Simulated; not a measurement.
# TeMoS (2H monolayer): band gap by G0W0 on PBE, part 2 of 2

Wanted: the fundamental gap of TeMoS (2H monolayer) with a many-body correction, and what it costs.

PBE, then G0W0 on it, plane waves, PAW. Known limits of the many-body steps: not at the basis limit; coarse mesh for a sheet; no spin-orbit coupling.

So far. Step 3 (Bands along the symmetry lines): The gap is indirect, with the least direct gap 0.35 eV higher.

## 4. G0W0 on the 6×6×1 mesh

G0W0 replaces the xc potential by the self-energy, built once from these orbitals. Only a window of levels is corrected, while the sums run over the empty bands that the input names. This step takes PAW set soft_1 files.

This step: G0W0 on PBE, plane waves, PAW; PAW set soft_1.

The input, input.yaml:

```yaml
crystal:
  lattice:
    - [3.3267677371, 0.0, 0.0]
    - [-1.6633838686, 2.8810653728, 0.0]
    - [0.0, 0.0, 30.0]
  atoms:
    - { symbol: Mo, position: [0.3333333333, 0.6666666667, 0.5072025434] }
    - { symbol: S, position: [0.6666666667, 0.3333333333, 0.5565121321] }
    - { symbol: Te, position: [0.6666666667, 0.3333333333, 0.4434878679] }
  periodic: [true, true, false]
kpoints:
  mp_grid: { grid: [6, 6, 1] }
hamiltonian:
  xc: pbe
  pseudopotentials: { kind: paw, paw: { folder: soft_1 } }
scf:
  occupations: { method: fixed }
  convergence: { dr2_threshold: 1.0e-10 }
gw:
  n_empty_bands: 342
  ecut_chi: 65.0
  qp_bands: [v2, c2]
  qp_kpoints: band_edges
  screening: { model: contour_deformation }
```

Started as:

```console
dft run input.yaml --threads 8 --pin off --max-ram 17510MiB --backend cpu --events-out ev --progress --plain --runs-dir out
```

Numbers of over 12 decimals in the logs are rounded to 6 here.

What it wrote:

```text
[...]
Crystal: 3 atoms, lattice volume = 287.539 Å³
Basis set: ecut = 420 eV, 5705 PW (Γ)
Bands: 22, of which v1, the nominal top of the filled ones, is band 18 counted from 1 (17 counted from 0)
Symmetry: 6 space group operations
[...]
k-points: 7 of 36 (time reversal used)
[...]
SCF iter   1: F=—  HF=-12840.834039 eV  |F-HF|=—  |Δ(HF+E_count)|=         —  Δρ=3.16e-2  dr2=5.44e0  ethr=3.10e-3  ⟨swp⟩=7.9  Hψ=953  notcnv=0  defer=13
[...]
SCF iter  15: F=-12839.687146 eV  HF=-12839.687146 eV  |F-HF|=7.28e-11  |Δ(HF+E_count)|=  9.09e-12  Δρ=4.62e-8  dr2=5.00e-11  ethr=1.00e-12  ⟨swp⟩=2.3  Hψ=424  notcnv=0
SCF 1 converged in 15 iterations: F = -12839.687146 eV  dr2 = 5.00e-11
[...]
G₀W₀ screening: q 1/7
[... further progress lines ...]
SCF converged after 15 iterations
Free energy (F): -12839.687146 eV
[...]
Internal energy: -12839.687146 eV  (E = F + TS)
E sigma→0 (E₀):  -12839.687146 eV
Fermi energy:    -5.164679 eV
[...]
--- Band table (eV; the first three rows and the last of 7) ---
  k-point 0: bands = [... 14 lower, -7.7578, -6.0836, -6.0836, -5.1647, -2.5540, -2.5540, -1.4219, -1.4219]
  k-point 1: bands = [... 14 lower, -7.6784, -6.6322, -6.2974, -5.3848, -3.2155, -2.7007, -2.5836, -1.6841]
  k-point 2: bands = [... 14 lower, -7.9678, -7.1847, -6.0794, -5.9944, -3.7671, -3.2640, -2.1285, -1.4128]
  k-point 6: bands = [... 14 lower, -8.5796, -8.3229, -7.2639, -5.4848, -3.9718, -3.0125, -2.2486, -0.8915]
--- G₀W₀: contour deformation, 7 samples at zero and on the imaginary axis and 1 off it, 36 q-points, 342 empty bands' worth ---
  eigenvalues of the whole cell's RPA ε∞ on this k-mesh (on a slab, of 1 + 4πα/V) = 1.1844, 4.8366, 4.8366; static W/v taken at q = 0 is 0.417817
  gw.qp_kpoints: band_edges: 7 of 7 stored k-points solved, in 1 pass; an edge of the gap read off the rows below is read off those points alone
    ik  band        ε_KS         Σx   Σc(E_QP)       V_xc       Z   E_QP_lin       E_QP  E_QP is
     0    17     -6.0836   -19.9424     1.0259   -19.0679  0.7037    -5.9329    -5.9322  root
     0    18     -5.1647   -17.9824     0.9159   -17.0683  0.7044    -5.1629    -5.1629  root
     0    19     -2.5540   -13.8099    -3.9096   -18.3860  0.6938    -1.8671    -1.8876  root
     0    20     -2.5540   -13.8099    -3.9096   -18.3860  0.6938    -1.8671    -1.8876  root
     1    17     -6.2974   -19.5547     1.1751   -18.4769  0.7001    -6.2006    -6.2002  root
     1    18     -5.3848   -18.4997     1.1603   -17.3466  0.7021    -5.3776    -5.3776  root
     1    19     -3.2155   -12.8740    -3.5925   -17.0455  0.7178    -2.6212    -2.6364  root
     1    20     -2.7007   -13.4884    -4.0626   -18.2193  0.7007    -2.0121    -2.0324  root
     2    17     -6.0794   -18.3270     1.4150   -16.8942  0.6920    -6.0973    -6.0972  root
     2    18     -5.9944   -18.5960     1.2316   -17.3371  0.7138    -6.0217    -6.0217  root
     2    19     -3.7671   -13.6740    -3.6997   -18.0127  0.7098    -3.1120    -3.1281  root
     2    20     -3.2640   -14.8696    -3.7806   -19.3327  0.6994    -2.5600    -2.5815  root
     3    17     -5.9200   -17.6829     1.2887   -16.3130  0.7030    -6.0013    -6.0011  root
     3    18     -5.6930   -17.5518     1.2747   -16.1372  0.7270    -5.8335    -5.8329  root
     3    19     -3.4322   -16.3212    -4.1039   -21.2269  0.6898    -2.6002    -2.6304  root
     3    20     -3.3412   -14.2229    -4.1527   -19.0407  0.6930    -2.6522    -2.6761  root
     4    17     -6.7424   -17.7882     1.6146   -16.0183  0.7062    -6.8980    -6.8976  root
     4    18     -5.6080   -18.8134     1.2387   -17.5870  0.7042    -5.5956    -5.5956  root
     4    19     -3.9667   -13.5191    -3.3830   -17.5165  0.7182    -3.3392    -3.3523  root
     4    20     -3.2053   -14.3377    -3.9784   -18.9874  0.6989    -2.5116    -2.5340  root
     5    17     -7.0379   -18.1899     2.1936   -15.7935  0.6952    -7.2423    -7.2407  root
     5    18     -5.6242   -18.3846     0.8753   -17.5502  0.7055    -5.5834    -5.5833  root
     5    19     -3.7120   -14.3517    -3.6682   -18.6751  0.7040    -3.0395    -3.0570  root
     5    20     -3.1306   -15.6237    -4.2750   -20.6487  0.6859    -2.3501    -2.3805  root
     6    17     -7.2639   -18.9567     2.3264   -16.4870  0.6907    -7.4071    -7.4071  root
     6    18     -5.4848   -18.3487     0.4605   -17.9959  0.7058    -5.3774    -5.3771  root
     6    19     -3.9718   -15.6444    -3.6681   -20.0433  0.6977    -3.2203    -3.2411  root
     6    20     -3.0125   -13.4175    -3.8933   -17.9715  0.7081    -2.3321    -2.3518  root
```

Elapsed: 2.5 min, on 8 threads of Arm Neoverse N1, shared host; peak memory 4.6 GiB.

This step gave:

```
bands summed                                 : 360
plane waves in the screening matrix          : 327
q-points in the mesh                         : 36
G0W0 gap on the mesh                         : 1.811 eV
k of the valence top                         : 0, 0, 0
k of the conduction bottom                   : 0.1667, 0.1667, 0
starting gap on the mesh                     : 1.193 eV
Z at the valence top                         : 0.7044
Z at the conduction bottom                   : 0.7182
least direct G0W0 gap on the computed points : 2.136 eV
```

The gap on the mesh goes from 1.19 eV to 1.81 eV, a correction of +0.62 eV. Between the two edge states, bare exchange in place of the xc potential would open the gap by 4.91 eV, and correlation takes back 4.30 eV. The start differs from the 1.16 eV found before because this mesh misses an edge.

Limits: finite bands, cutoff and mesh; coarse mesh for a sheet; no spin-orbit coupling. v1 is the top filled band, c1 the lowest empty one. Levels before and after the correction, in eV, zero at the valence-band top of each column:

```csv
,conduction bottom,valence top
Kohn-Sham,1.19,0.00
G0W0,1.81,0.00
```

```csv
,level,occupation,energy (eV)
Kohn-Sham,Γ v2,2,-0.919
Kohn-Sham,Γ v1,2,0.000
Kohn-Sham,Γ c1-c2,0,2.611
Kohn-Sham,(0.167 0.167 0) v2,2,-1.578
Kohn-Sham,(0.167 0.167 0) v1,2,-0.443
Kohn-Sham,(0.167 0.167 0) c1,0,1.198
Kohn-Sham,(0.167 0.167 0) c2,0,1.959
G0W0,Γ v2,2,-0.769
G0W0,Γ v1,2,0.000
G0W0,Γ c1-c2,0,3.275
G0W0,(0.167 0.167 0) v2,2,-1.735
G0W0,(0.167 0.167 0) v1,2,-0.433
G0W0,(0.167 0.167 0) c1,0,1.811
G0W0,(0.167 0.167 0) c2,0,2.629
```

How the two edges are built up, in eV (the quasiparticle level is the starting level plus Σx plus Σc less Vxc):

```csv
run,edge,start,Σx,Σc,Vxc,Z,QP
G0W0,valence top,-5.16,-17.98,0.92,-17.07,0.70,-5.16
G0W0,conduction bottom,-3.97,-13.52,-3.38,-17.52,0.72,-3.35
```

The mesh misses an edge: the PBE gap is 1.19 eV on it and 1.16 eV over path and its own mesh together. Taking the shift of +0.62 eV as rigid gives 1.78 eV for the zone.

## 5. What spin-orbit coupling does to the gap

The many-body steps leave out spin-orbit coupling, so its effect is taken from a two-component run, with twice the bands.

This step: DFT, PBE with spin-orbit coupling, plane waves, PAW; PAW set soft_1.

The input, input.yaml:

```yaml
crystal:
  lattice:
    - [3.3267677371, 0.0, 0.0]
    - [-1.6633838686, 2.8810653728, 0.0]
    - [0.0, 0.0, 30.0]
  atoms:
    - { symbol: Mo, position: [0.3333333333, 0.6666666667, 0.5072025434] }
    - { symbol: S, position: [0.6666666667, 0.3333333333, 0.5565121321] }
    - { symbol: Te, position: [0.6666666667, 0.3333333333, 0.4434878679] }
  periodic: [true, true, false]
kpoints:
  mp_grid: { grid: [6, 6, 1] }
  band_path:
    path:
      - [0.0, 0.0, 0.0]
      - [0.5, 0.0, 0.0]
      - [0.3333333333, 0.3333333333, 0.0]
      - [0.2, 0.2, 0.0]
    npoints: 1
hamiltonian:
  xc: pbe
  pseudopotentials: { kind: paw_fr, paw: { folder: soft_1 } }
scf:
  occupations: { method: fermi_dirac, width: 0.02 }
  n_extra_bands: 10
magnetization:
  noncollinear: true
  spin_orbit: true
output:
  eigenvalues: true
  forces: true
  stress: true
```

What it wrote:

```text
[...]
non-collinear run that drives no moment, with spin-orbit: no starting moment large enough to seed its density (crystal.atoms[].spin), no starting occupations that ask for one, no magnetisation constraint and no magnetic field, so the semilocal B_xc is pinned to zero
Crystal: 3 atoms, lattice volume = 287.539 Å³
Basis set: ecut = 420 eV, 5705 PW (Γ), exchange–correlation on 48×48×432 points (8 copies of the dense FFT grid, shifted against one another)
Bands: 46, of which v1, the nominal top of the filled ones, is band 36 counted from 1 (35 counted from 0)
Symmetry: 6 space group operations + 6 with time reversal
[...]
k-points: 7 of 36 (time reversal used)
Projection manifold: j_resolved (fully-relativistic pseudo-atomic orbitals)
[...]
SCF iter   1: F=—  HF=-12844.718643 eV  |F-HF|=—  |Δ(HF+E_count)|=         —  Δρ=3.17e-2  dr2=5.45e0  dr2_m=0.00e0 (ungated)  ethr=3.10e-3  |M|=0.00e0 ∫|m|=0.00e0 μB  |m|>n=0.0e0 m-floor=0.0e0 τ_xc=0.0e0  β_m=0.30  ⟨swp⟩=20.1  Hψ=2793  notcnv=0
[...]
spin=Noncollinear: Resta preconditioning applied to the charge; magnetization (m_x, m_y, m_z) channels mix plain (no charge-response kernel on spin).
SCF iter   2: F=—  HF=-12843.771046 eV  |F-HF|=—  |Δ(HF+E_count)|=   9.48e-1  Δρ=1.26e-2  dr2=1.11e0  dr2_m=0.00e0 (ungated)  ethr=3.10e-3  |M|=0.00e0 ∫|m|=0.00e0 μB  |m|>n=0.0e0 m-floor=0.0e0 τ_xc=0.0e0  β_m=0.30  ⟨swp⟩=4.6  Hψ=851  notcnv=0  defer=22
[...]
SCF iter  11: F=-12843.568562 eV  HF=-12843.568562 eV  |F-HF|=9.34e-9  |Δ(HF+E_count)|=   2.06e-8  Δρ=1.55e-6  dr2=1.22e-8  dr2_m=0.00e0 (ungated)  ethr=2.78e-10  |M|=0.00e0 ∫|m|=0.00e0 μB  |m|>n=0.0e0 m-floor=0.0e0 τ_xc=0.0e0  ⟨swp⟩=23.1  Hψ=2101  notcnv=0
SCF 1 converged in 11 iterations: F = -12843.568562 eV  dr2 = 1.22e-8
[...]
SCF converged after 11 iterations
Magnetization: |M| = 0.0000 μB,  M = (+0.0000, +0.0000, +0.0000) μB
Absolute magnetization: 0.0000 μB (∫|m|)
  site 0: m = (+0.0000, +0.0000, +0.0000) μB, |m| = 0.0000 μB  (R = 1.00 Å)
  site 1: m = (+0.0000, +0.0000, +0.0000) μB, |m| = 0.0000 μB  (R = 1.00 Å)
  site 2: m = (+0.0000, +0.0000, +0.0000) μB, |m| = 0.0000 μB  (R = 1.12 Å)
Free energy (F): -12843.568562 eV
[...]
Internal energy: -12843.568562 eV  (E = F + TS)
E sigma→0 (E₀):  -12843.568562 eV
Fermi energy:    -4.583938 eV
[...]
--- Forces (eV/Å), atoms counted from 1 ---
  atom   1  Mo     0.00000000    -0.00000000     0.03061494
  atom   2  S      0.00000000     0.00000000     0.10768199
  atom   3  Te    -0.00000000     0.00000000    -0.13830338
  max |Σ_I F_I| component: 6.44e-6 eV/Å
--- 2D stress c σ (N/m, compression-positive) ---
        1.912014       0.000000       0.000000
        0.000000       1.912014       0.000000
        0.000000       0.000000       0.000000
  P = ½ c Tr σ = 1.9120 N/m
--- Band table (eV; the first three rows and the last of 7) ---
  k-point 0: bands = [... 32 lower, -6.0092, -6.0092, -5.1544, -5.1544, -2.5757 (-2.5757°), -2.5757 (-2.5757°), -2.5287 (-2.5287°), -2.5287 (-2.5287°), ... 6 higher]
  k-point 1: bands = [... 32 lower, -6.2911, -6.2365, -5.3982, -5.3591, -3.2470, -3.2330, -2.7375, -2.6842, ... 6 higher]
  k-point 2: bands = [... 32 lower, -6.0984, -6.0711, -5.9734, -5.9519, -3.7807, -3.7359, -3.2635, -3.2554, ... 6 higher]
  k-point 6: bands = [... 32 lower, -7.2649, -7.2482, -5.5667, -5.3818, -3.9804, -3.9533, -3.0049, -2.9995, ... 6 higher]
  ° read free of the cell's end (the report's vacuum.weakly_bound_levels)
```

Run time: 11 s. Hardware: 8 threads; peak memory 1.6 GiB.

Numbers from this step:

```yaml
gap: 1.151 eV
valence_top_at: Γ
conduction_bottom_at: k = (0.200, 0.200, 0.000)
least_direct_gap: 1.401 eV
cell_height: 30 Å
thickness_between_outer_atoms: 3.391 Å
ionisation_potential_top_face: 5.904 eV
electron_affinity_top_face: 4.753 eV
```

The gap stands −0.01 eV against PBE.

With spin-orbit coupling the PBE gap goes from 1.165 eV to 1.151 eV, a change of −0.013 eV, read at the same corners and edge points and on the mesh. Added to the G0W0 gap, 1.783 eV (1.811 eV on the mesh, less 0.028 eV for edges off it), it gives 1.769 eV.

## 6. What came out

| Item | Value |
| --- | --- |
| PBE gap | 1.16 eV, indirect |
| G0W0 gap on the mesh | 1.81 eV, from k = Γ to k = (0.167, 0.167, 0.000) |
| G0W0 gap over the zone (rigid shift) | 1.78 eV |
| with the spin-orbit change | 1.77 eV |
| GW settings | 6×6×1 mesh, 342 empty bands, screening to 65 eV, PAW set soft_1 files |
| known limits | not at the basis limit; coarse mesh for a sheet |

**Reading.** The correction moves the gap on the mesh from 1.19 eV to 1.81 eV (+0.62 eV): the valence edge shifts by +0.002 eV and the conduction edge by +0.61 eV on the run's own scale; in a sheet such absolute shifts are far from their band limit. Z is 0.70 and 0.72 at the edges, as usual for well-defined quasiparticles. The GW step took 2.5 min, about 34 times the 4.5 s of the PBE step. The run is at finite bands, cutoff and mesh; with a second rung (159 bands and 36 eV gave 1.81 eV, 360 bands and 65 eV 1.81 eV), a line in one over the bands estimates the limit at 1.81 eV on this mesh. The mesh in the plane is coarse for a sheet; gap and any exciton binding can still move on denser ones.

[Paths, hosts, dates, memory and timing lines, banners, echoed tables and standing remarks are left out of the program output.]

[Logs are printed without paths, hosts, clocks, repeated set-up lines and the standing remarks that a program may print on its own settings, such as how far it seeks lower states.]

[Runs of the session that timed out or met a known fault of the program may be left out.]

[Cells called generated may have been cut or substituted from an entry of the Crystallography Open Database or the Materials Project.]

[Hosts, paths, dates, database ids (printed as entryN), source tags and the programs' standing remarks are cut or masked in the printed files.]
